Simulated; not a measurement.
# Electron–phonon scattering in Ir(100) film of 2 layers

Question: is the lattice of Ir(100) film of 2 layers stable, and if so, what are its coupling constant and resistivity?

Program: an electronic-structure code. Level of theory: DFT PBE, scalar-relativistic, plane waves, PAW; PAW set soft_1. Results are calculated unless marked as measured.

**1. The starting structure**

The cell holds 2 atoms: 2 Ir. Its edges and angles: a = 2.715 Å, b = 2.715 Å, c = 12.920 Å, α = 90.0°, β = 90.0°, γ = 90.0°. It derives from Ir. Vacuum lies along c.

**2. Rough relaxation**

The start is far from rest, so a relaxation with loose thresholds does the first part.

File input.yaml:

```yaml
crystal:
  lattice:
    - [2.71529, 0.0, 0.0]
    - [0.0, 2.71529, 0.0]
    - [0.0, 0.0, 12.92]
  atoms:
    - { symbol: Ir, position: [0.0, 0.0, 0.42569659] }
    - { symbol: Ir, position: [0.5, 0.5, 0.57430341] }
  periodic: [true, true, false]
kpoints:
  mp_grid: { grid: [8, 8, 1] }
hamiltonian:
  xc: pbe
  pseudopotentials: { kind: paw, paw: { folder: soft_1 } }
scf:
  occupations: { method: gaussian, width: 0.1 }
output:
  forces: true
  stress: true
  eigenvalues: true
relax:
  adjacent_minimum: "off"
  f_tol: 0.05
  max_steps: 80
  cell: { stress_2d_tol: 0.02 }
```

On the command line:

```sh
dft run input.yaml --threads 4 --pin off --max-ram 20480MiB --backend cpu --events-out ev --progress --plain --runs-dir out
```

Numbers of over 12 decimals in the logs are rounded to 6 here.

Output:

```text
Warning: crystal.periodic: the lattice vector that does not repeat stood 0.000° off the slab's normal, 12.920 Å along it as the deck builds it. The run solves the slab on a vector along the normal, 27.640 Å long, with every atom where it was (on the deck's vector they left 11.00 Å outside them, and the widest stretch free of ions among them is 1.92 Å). A fractional position that the run reports is one of the run's ce [...]
The last accepted step is kept in <dir> (removed where the run ends without a failure and the disk answers)
crystal.periodic: the lattice vector that does not repeat stood 0.000° off the slab's normal, 12.920 Å along it as the deck builds it. The run solves the slab on a vector along the normal, 27.640 Å long, with every atom where it was (on the deck's vector they left 11.00 Å outside them, and the widest stretch free of ions among them is 1.92 Å). A fractional position that the run reports is one of the run's cell, which [...]
Engine: dft, aarch64-unknown-linux-gnu
Pseudopotentials: kind: paw
Pseudopotential: Ir, paw, valence charge 17, recommended cutoff 420 eV (normal), soft_1/Ir.paw
Functional definition: PBE
  parameter kappa = 0.804
  parameter beta = 0.066725
  exchange = pbe_x(kappa = kappa, mu = beta*pi^2/3)
  correlation = pbe_c(beta = beta)
Crystal: 2 atoms, lattice volume = 203.784 Å³
Basis set: ecut = 420 eV, 4081 PW (Γ), exchange–correlation on 40×40×384 points (8 copies of the dense FFT grid, shifted against one another)
Bands: 21, of which v1, the nominal top of the filled ones, is band 17 counted from 1 (16 counted from 0)
Symmetry: 16 space group operations
Space group: P4/nmm (ITA 129), of the structure as read, at distance tolerance 5.9e-5 Å
k-points: 15 of 64
Non-local potential: Ir, projectors of the file, l = 0: 3, l = 1: 2, l = 2: 2, l = 3: 1
PAW form: soft (Blöchl's): semilocal exchange-correlation on the pseudo side does not see the compensation charge
PAW one-centre angular grid: Ir, 590 points (default); XC on 64 Gauss nodes
Initial density: superposition of atomic densities (neutral atoms: chi_scale 0, normalization atom)
Initial wavefunctions: pseudopotential atomic-orbital guess
Functional: x = pbe(κ = 0.804, μ = 0.219515), c = pbe(β = 0.066725)
SCF iter   1: F=—  HF=-23871.164264 eV  |F-HF|=—  |Δ(HF+E_count)|=         —  Δρ=1.46e-2  dr2=1.25e0  ethr=3.10e-3  ⟨swp⟩=13.5  Hψ=2712  notcnv=0
preconditioner: auto → LDOS  [metal: Δε(μ)=0.021 eV  Ē_g=5.859 eV  σ=0.100 eV  W_gap=0.12  n_scr=16 (ndim 8)  ℏωp=11.0 eV  f_vac=0.772  D(μ)=5.13/eV (n_scr^D=18)  β→1.0]
SCF iter   2: F=—  HF=-23871.287978 eV  |F-HF|=—  |Δ(HF+E_count)|=   1.24e-1  Δρ=1.74e-2  dr2=1.69e0  ethr=3.10e-3  ⟨swp⟩=5.0  Hψ=1109  notcnv=0  defer=3
SCF iter   3: F=—  HF=-23870.877991 eV  |F-HF|=—  |Δ(HF+E_count)|=   4.10e-1  Δρ=4.01e-3  dr2=4.87e-2  ethr=3.10e-3  ⟨swp⟩=3.0  Hψ=707  notcnv=0  defer=3
SCF iter   4: F=—  HF=-23870.874071 eV  |F-HF|=—  |Δ(HF+E_count)|=   3.92e-3  Δρ=1.97e-3  dr2=4.77e-3  ethr=1.43e-4  ⟨swp⟩=3.5  Hψ=866  notcnv=0  defer=3
SCF iter   5: F=—  HF=-23870.873099 eV  |F-HF|=—  |Δ(HF+E_count)|=   9.72e-4  Δρ=5.00e-4  dr2=4.99e-4  ethr=1.40e-5  ⟨swp⟩=3.9  Hψ=738  notcnv=0  defer=3
SCF iter   6: F=—  HF=-23870.873270 eV  |F-HF|=—  |Δ(HF+E_count)|=   1.71e-4  Δρ=2.99e-4  dr2=1.50e-4  ethr=1.47e-6  ⟨swp⟩=3.5  Hψ=674  notcnv=0  defer=3
SCF iter   7: F=—  HF=-23870.873234 eV  |F-HF|=—  |Δ(HF+E_count)|=   3.59e-5  Δρ=9.72e-5  dr2=1.53e-5  ethr=4.40e-7  ⟨swp⟩=3.8  Hψ=730  notcnv=0  defer=3
SCF iter   8: F=—  HF=-23870.873241 eV  |F-HF|=—  |Δ(HF+E_count)|=   7.29e-6  Δρ=2.49e-5  dr2=9.15e-7  ethr=4.49e-8  ⟨swp⟩=3.5  Hψ=704  notcnv=0  defer=3
iter 9 did not close the SCF: its close was put off until two iterations running show no level that it waits for move by more than its bar (scf_convergence_deferred on its scf_iter line)
SCF iter   9: F=-23870.873242 eV  HF=-23870.873241 eV  |F-HF|=1.32e-7  |Δ(HF+E_count)|=   1.19e-7  Δρ=6.57e-6  dr2=3.85e-8  ethr=2.94e-10  ⟨swp⟩=12.5  Hψ=2552  notcnv=0
iter 10 did not close the SCF: its close was put off until two iterations running show no level that it waits for move by more than its bar (scf_convergence_deferred on its scf_iter line)
SCF iter  10: F=-23870.873242 eV  HF=-23870.873242 eV  |F-HF|=6.44e-9  |Δ(HF+E_count)|=   1.35e-7  Δρ=8.52e-7  dr2=1.02e-9  ethr=1.13e-10  ⟨swp⟩=4.6  Hψ=1507  notcnv=0
SCF iter  11: F=-23870.873242 eV  HF=-23870.873242 eV  |F-HF|=1.51e-9  |Δ(HF+E_count)|=   5.33e-9  Δρ=1.60e-7  dr2=3.39e-11  ethr=2.99e-12  ⟨swp⟩=2.6  Hψ=1264  notcnv=0
SCF 1 converged in 11 iterations: F = -23870.873242 eV  dr2 = 3.39e-11
  greatest PAW one-centre occupation: 1.000 electrons in one spin orbital (limit 2), on the Ir atom at site 1 (counted from 0), in its partial waves of l = 0
relax step   1: F+E_penalty+E_count = -23870.87324161 eV  Δ(F+E_penalty+E_count) = +0.000e0 eV  max|allowed force component| = 1.630e0 eV/Å  Δτ_max = 0.0000 Å  P = -9.137 N/m  Ω = 203.784 Å³  fix = [c, alpha, beta]  reactions: c +0.000 N/m  (11 SCF iters, dr2 threshold 1.00e-7 eV, accepted)
Crystal: 2 atoms, lattice volume = 186.352 Å³
Basis set: ecut = 420 eV, 3665 PW (Γ), exchange–correlation on 40×40×384 points (8 copies of the dense FFT grid, shifted against one another)
Initial density: handed on by an earlier stage of this run
Initial wavefunctions: those handed on with the density
iter 1 solved again at ethr=3.19e-4 eV; its pass at ethr=3.10e-3 eV (dr2=1.08e-1 eV) is discarded
SCF iter   1: F=—  HF=-23870.496050 eV  |F-HF|=—  |Δ(HF+E_count)|=         —  Δρ=7.87e-3  dr2=1.12e-1  ethr=3.19e-4  ⟨swp⟩=2.3  Hψ=3002  notcnv=0
preconditioner: auto → LDOS  [insulator: Δε(μ)=0.117 eV  Ē_g=7.238 eV  σ=0.100 eV  W_gap=0.58  n_scr=18 (ndim 8)  ℏωp=11.5 eV  f_vac=0.786  D(μ)=2.53/eV (n_scr^D=12)  ε∞_Penn≈3.5  β→1.0]
SCF iter   2: F=—  HF=-23870.519451 eV  |F-HF|=—  |Δ(HF+E_count)|=   2.34e-2  Δρ=5.89e-3  dr2=1.88e-1  ethr=3.19e-4  ⟨swp⟩=4.4  Hψ=983  notcnv=0
SCF iter   3: F=—  HF=-23870.468879 eV  |F-HF|=—  |Δ(HF+E_count)|=   5.06e-2  Δρ=9.15e-4  dr2=7.56e-4  ethr=3.19e-4  ⟨swp⟩=3.2  Hψ=818  notcnv=0  defer=4
SCF iter   4: F=—  HF=-23870.470359 eV  |F-HF|=—  |Δ(HF+E_count)|=   1.48e-3  Δρ=5.02e-4  dr2=3.94e-4  ethr=2.22e-6  ⟨swp⟩=4.6  Hψ=913  notcnv=0  defer=4
SCF iter   5: F=—  HF=-23870.470249 eV  |F-HF|=—  |Δ(HF+E_count)|=   1.10e-4  Δρ=1.46e-4  dr2=3.65e-5  ethr=1.16e-6  ⟨swp⟩=3.9  Hψ=735  notcnv=0  defer=4
SCF iter   6: F=—  HF=-23870.470259 eV  |F-HF|=—  |Δ(HF+E_count)|=   9.91e-6  Δρ=7.22e-5  dr2=7.48e-6  ethr=1.07e-7  ⟨swp⟩=3.8  Hψ=773  notcnv=0  defer=4
[...]
SCF iter   6: F=—  HF=-23871.041117 eV  |F-HF|=—  |Δ(HF+E_count)|=   1.51e-5  Δρ=3.79e-5  dr2=4.48e-6  ethr=9.52e-8  ⟨swp⟩=3.1  Hψ=628  notcnv=0  defer=1
SCF iter   7: F=—  HF=-23871.041115 eV  |F-HF|=—  |Δ(HF+E_count)|=   1.75e-6  Δρ=8.69e-6  dr2=1.52e-7  ethr=1.32e-8  ⟨swp⟩=4.1  Hψ=785  notcnv=0  defer=1
SCF iter   8: F=—  HF=-23871.041099 eV  |F-HF|=—  |Δ(HF+E_count)|=   1.59e-5  Δρ=2.27e-6  dr2=5.11e-9  ethr=4.48e-10  ⟨swp⟩=4.1  Hψ=816  notcnv=0  defer=1
SCF iter   9: F=—  HF=-23871.041099 eV  |F-HF|=—  |Δ(HF+E_count)|=   1.65e-8  Δρ=7.03e-7  dr2=8.38e-10  ethr=1.50e-11  ⟨swp⟩=3.9  Hψ=820  notcnv=0  defer=1
SCF iter  10: F=—  HF=-23871.041099 eV  |F-HF|=—  |Δ(HF+E_count)|=   4.13e-9  Δρ=2.27e-7  dr2=7.07e-11  ethr=2.46e-12  ⟨swp⟩=3.9  Hψ=845  notcnv=0  defer=1
SCF iter  11: F=—  HF=-23871.041099 eV  |F-HF|=—  |Δ(HF+E_count)|=  2.55e-10  Δρ=4.70e-8  dr2=4.02e-12  ethr=1.00e-12  ⟨swp⟩=2.1  Hψ=439  notcnv=0  defer=1
SCF iter  12: F=-23871.041099 eV  HF=-23871.041099 eV  |F-HF|=4.37e-11  |Δ(HF+E_count)|=  2.18e-11  Δρ=1.86e-8  dr2=7.28e-13  ethr=1.00e-12  ⟨swp⟩=15.1  Hψ=2665  notcnv=0
SCF 3 converged in 12 iterations: F = -23871.041099 eV  dr2 = 7.28e-13
relax step   3: F+E_penalty+E_count = -23871.04109912 eV  Δ(F+E_penalty+E_count) = -1.679e-1 eV  max|allowed force component| = 6.404e-1 eV/Å  Δτ_max = 0.0315 Å  P = -2.858 N/m  Ω = 197.018 Å³  energy of the carried Pulay correction = +4.843e-4 eV  fix = [c, alpha, beta]  reactions: c +0.000 N/m  (12 SCF iters, accepted)
[...]
relax step   4: F+E_penalty+E_count = -23871.06039659 eV  Δ(F+E_penalty+E_count) = -1.930e-2 eV  max|allowed force component| = 1.410e-1 eV/Å  Δτ_max = 0.0153 Å  P = +0.028 N/m  Ω = 194.857 Å³  energy of the carried Pulay correction = +6.449e-4 eV  fix = [c, alpha, beta]  reactions: c +0.000 N/m  (6 SCF iters, dr2 threshold 2.00e-7 eV, accepted)
[...]
relax step   5: F+E_penalty+E_count = -23871.06168035 eV  Δ(F+E_penalty+E_count) = -1.284e-3 eV  max|allowed force component| = 2.509e-2 eV/Å  Δτ_max = 0.0069 Å  P = +0.252 N/m  Ω = 195.279 Å³  energy of the carried Pulay correction = +6.133e-4 eV  fix = [c, alpha, beta]  reactions: c +0.000 N/m  (5 SCF iters, dr2 threshold 2.00e-7 eV, accepted)
[...]
relax step   6: F+E_penalty+E_count = -23871.06187027 eV  Δ(F+E_penalty+E_count) = -1.899e-4 eV  max|allowed force component| = 1.210e-2 eV/Å  Δτ_max = 0.0038 Å  P = -0.020 N/m  Ω = 195.961 Å³  energy of the carried Pulay correction = +5.625e-4 eV  fix = [c, alpha, beta]  reactions: c +0.000 N/m  (5 SCF iters, dr2 threshold 1.12e-7 eV, accepted)
[...]
relax step   7: F+E_penalty+E_count = -23871.06188882 eV  Δ(F+E_penalty+E_count) = -1.855e-5 eV  max|allowed force component| = 1.119e-3 eV/Å  Δτ_max = 0.0008 Å  P = +0.002 N/m  Ω = 195.859 Å³  energy of the carried Pulay correction = +5.700e-4 eV  fix = [c, alpha, beta]  reactions: c +0.000 N/m  (6 SCF iters, dr2 threshold 7.13e-10 eV, accepted)
Basis set: ecut = 420 eV, 3841 PW (Γ), exchange–correlation on 36×36×384 points (8 copies of the dense FFT grid, shifted against one another)
Initial wavefunctions: pseudopotential atomic-orbital guess (no wavefunctions were taken with the density)
iter 1 solved again at ethr=3.67e-8 eV; its pass at ethr=3.10e-3 eV (dr2=1.25e-5 eV) is discarded
SCF iter   1: F=—  HF=-23871.061257 eV  |F-HF|=—  |Δ(HF+E_count)|=         —  Δρ=4.81e-5  dr2=7.79e-7  ethr=3.67e-8  ⟨swp⟩=7.7  Hψ=4524  notcnv=0
SCF iter   2: F=—  HF=-23871.061222 eV  |F-HF|=—  |Δ(HF+E_count)|=   3.49e-5  Δρ=9.18e-6  dr2=9.61e-8  ethr=2.29e-9  ⟨swp⟩=3.3  Hψ=712  notcnv=0
SCF iter   3: F=—  HF=-23871.061222 eV  |F-HF|=—  |Δ(HF+E_count)|=   2.17e-8  Δρ=3.44e-6  dr2=2.82e-8  ethr=2.83e-10  ⟨swp⟩=3.7  Hψ=775  notcnv=0
SCF iter   4: F=—  HF=-23871.061222 eV  |F-HF|=—  |Δ(HF+E_count)|=   1.68e-9  Δρ=9.30e-7  dr2=1.98e-9  ethr=8.30e-11  ⟨swp⟩=3.9  Hψ=727  notcnv=0
SCF iter   5: F=—  HF=-23871.061222 eV  |F-HF|=—  |Δ(HF+E_count)|=   2.23e-9  Δρ=1.99e-7  dr2=4.18e-11  ethr=5.81e-12  ⟨swp⟩=2.9  Hψ=644  notcnv=0
SCF iter   6: F=—  HF=-23871.061222 eV  |F-HF|=—  |Δ(HF+E_count)|=  4.98e-10  Δρ=5.73e-8  dr2=1.21e-11  ethr=1.00e-12  ⟨swp⟩=2.5  Hψ=499  notcnv=0
SCF iter   7: F=—  HF=-23871.061222 eV  |F-HF|=—  |Δ(HF+E_count)|=  3.64e-11  Δρ=3.00e-8  dr2=3.14e-12  ethr=1.00e-12  ⟨swp⟩=1.3  Hψ=338  notcnv=0
SCF iter   8: F=-23871.061222 eV  HF=-23871.061222 eV  |F-HF|=9.46e-11  |Δ(HF+E_count)|=  1.09e-11  Δρ=1.95e-8  dr2=8.39e-13  ethr=1.00e-12  ⟨swp⟩=13.8  Hψ=2394  notcnv=0
SCF 8 converged in 8 iterations: F = -23871.061222 eV  dr2 = 8.39e-13
relax step   8: F+E_penalty+E_count = -23871.06122170 eV  Δ(F+E_penalty+E_count) = +6.671e-4 eV  max|allowed force component| = 7.045e-4 eV/Å  Δτ_max = 0.0000 Å  P = +0.011 N/m  Ω = 195.859 Å³  fix = [c, alpha, beta]  reactions: c +0.000 N/m  stress off target by 1.09e-2 N/m on what of the cell is left free  SCF on the basis re-selected at this cell (its energy is not comparable with the rows above)  (8 SCF iters)
basis re-selected at this cell: Δ(F+E_penalty+E_count) = +6.671e-4 eV, ΔP = +0.009 N/m vs the last step (what re-selecting the basis moved, of the pressure what is left beyond the Pulay correction that the steps carried, after the strain that the cell walked since its last selection, with what the two solves' SCF thresholds leave and, on support functions, any second-order correction that the steps lacked; it is no measure of the basis error at this ecutwfc). The dense FFT grid was sized anew with the basis: this SCF ran on 18×18×192 points, the steps before it on 20×20×192, so part of this shift can come from that change (see relax.cell in the input reference). [rest of the remark cut]
SCF converged after 8 iterations
Free energy (F): -23871.061222 eV
Harris-Foulkes:  -23871.061222 eV  (|F-HF|=9.46e-11)
Internal energy: -23871.042359 eV  (E = F + TS)
E sigma→0 (E₀):  -23871.051790 eV
Entropy (-TS):   -0.018863 eV (-9.432 meV/atom)
Fermi energy:    -5.684938 eV
--- Per-component energies (eV) ---
  E_band       = -1211.525460
  E_kinetic    = 1078.186229
  E_local      = -87394.414314  (includes V_loc(G=0)·N_el)
  E_nonlocal   = 381.354488
  E_hartree    = 42897.365672
  E_xc         = -457.594206
  E_vxc        = -509.328572  (∫ρ·V_xc dr)
  E_paw        = -18530.921790  (= ΣΔE_a)
  E_vpaw       = -562.055464  (= ΣTr[D̂ρ^β])
  E_aug_tail   = 0.000703  (compensation charges beyond the density's cutoff)
  E_ewald      = 38154.980858
  E_smearing   = -0.018863  (= −TS)
  E_closure    = -0.000000  (closes the sum)
  Σ components = -23871.061222   (vs F -23871.061222, Δ=0.00e0)
--- Forces (eV/Å), atoms counted from 1 ---
  atom   1  Ir     0.00000000     0.00000000     0.00070449
  atom   2  Ir     0.00000000     0.00000000    -0.00070449
  max |Σ_I F_I| component: 8.72e-26 eV/Å
--- 2D stress c σ (N/m, compression-positive) ---
        0.010852      -0.000000       0.000000
       -0.000000       0.010852       0.000000
        0.000000       0.000000       0.000000
  P = ½ c Tr σ = 0.0109 N/m
--- Band table (eV; the first three rows and the last of 15) ---
  k-point 0: bands = [... 13 lower, -7.9850, -7.2559, -7.1621, -5.7834, -4.6915, -4.6915, -4.3464, -3.8941]
  k-point 1: bands = [... 13 lower, -7.9631, -7.1956, -6.3797, -6.3550, -6.0875, -4.6786, -4.4593, -2.4267]
  k-point 2: bands = [... 13 lower, -8.0026, -7.6679, -7.2889, -6.5004, -5.2444, -5.2001, -4.3494, -0.8338]
  k-point 14: bands = [... 13 lower, -6.5417, -5.5397, -5.5397, -3.2560, -3.2560, -0.6845, -0.6845, 4.5474]
--- Relaxed structure (7 steps of the walk, 6 accepted, 1 SCFs on fresh bases) ---
  F+E_penalty+E_count = -23871.06122170 eV   max|allowed force component| = 7.045e-4 eV/Å   (the final SCF, on the basis selected at the relaxed cell)
  cell:  # Å, volume = 195.8592 Å³
    - [2.661969, 0, 0.0]
    - [0, 2.661969, 0.0]
    - [0.0, 0.0, 27.640000]
  atoms:
    - { symbol: Ir, position: [0.0, 0.0, 0.201040] }
    - { symbol: Ir, position: [0.500000, 0.500000, 0.266399] }
```

The job ended after 12 s (4 threads of Arm Neoverse V1, shared host; peak memory 0.47 GiB; 44 s of CPU time).

The steps of the relaxation:

```
step  energy less that of the first step (eV)  largest force component (eV/Å)  volume (Å³)
   1                                   0.0000                          1.6299       203.78
   2                                   0.4030                          4.9204       186.35
   3                                  -0.1679                          0.6404       197.02
   4                                  -0.1872                          0.1410       194.86
   5                                  -0.1884                          0.0251       195.28
   6                                  -0.1886                          0.0121       195.96
   7                                  -0.1886                          0.0011       195.86
  8*                                  -0.1880                          0.0007       195.86
```

Relaxation steps marked * repeat the geometry before them on a plane-wave basis chosen anew for their cell, so energy and pressure can jump there. Relaxation step 2 was tried and not accepted.

The run keeps the 16 symmetry operations that it works with, so distortions that break them were not tested.

```
cell as run  before  after  change
      a (Å)   2.715  2.662  -2.0 %
      b (Å)   2.715  2.662  -2.0 %
```

The atoms that moved most (Å, along periodic axes as changes of fractional coordinates times the final cell, across vacuum about the mean position):

```
atom     dx     dy      dz  length
 Ir1  0.000  0.000   0.057   0.057
 Ir2  0.000  0.000  -0.057   0.057
```

The relaxed structure:

```xyz
2
Lattice="2.6620 0.0000 0.0000 0.0000 2.6620 0.0000 0.0000 0.0000 27.6400" Properties=species:S:1:pos:R:3
Ir    0.0000    0.0000    5.5567
Ir    1.3310    1.3310    7.3633
```

This step gave:

```yaml
metallic_on_mesh: yes
gap_on_the_k_mesh: 0 eV
```

The relaxation ends with a largest force component of 7.0e-4 eV/Å.

(Part 1 of 4 ends here.)

[Logs are printed without paths, hosts, clocks, repeated set-up lines and the standing remarks that a program may print on its own settings, such as how far it seeks lower states.]

[Hosts, paths, dates, database ids (printed as entryN), source tags and the programs' standing remarks are cut or masked in the printed files.]
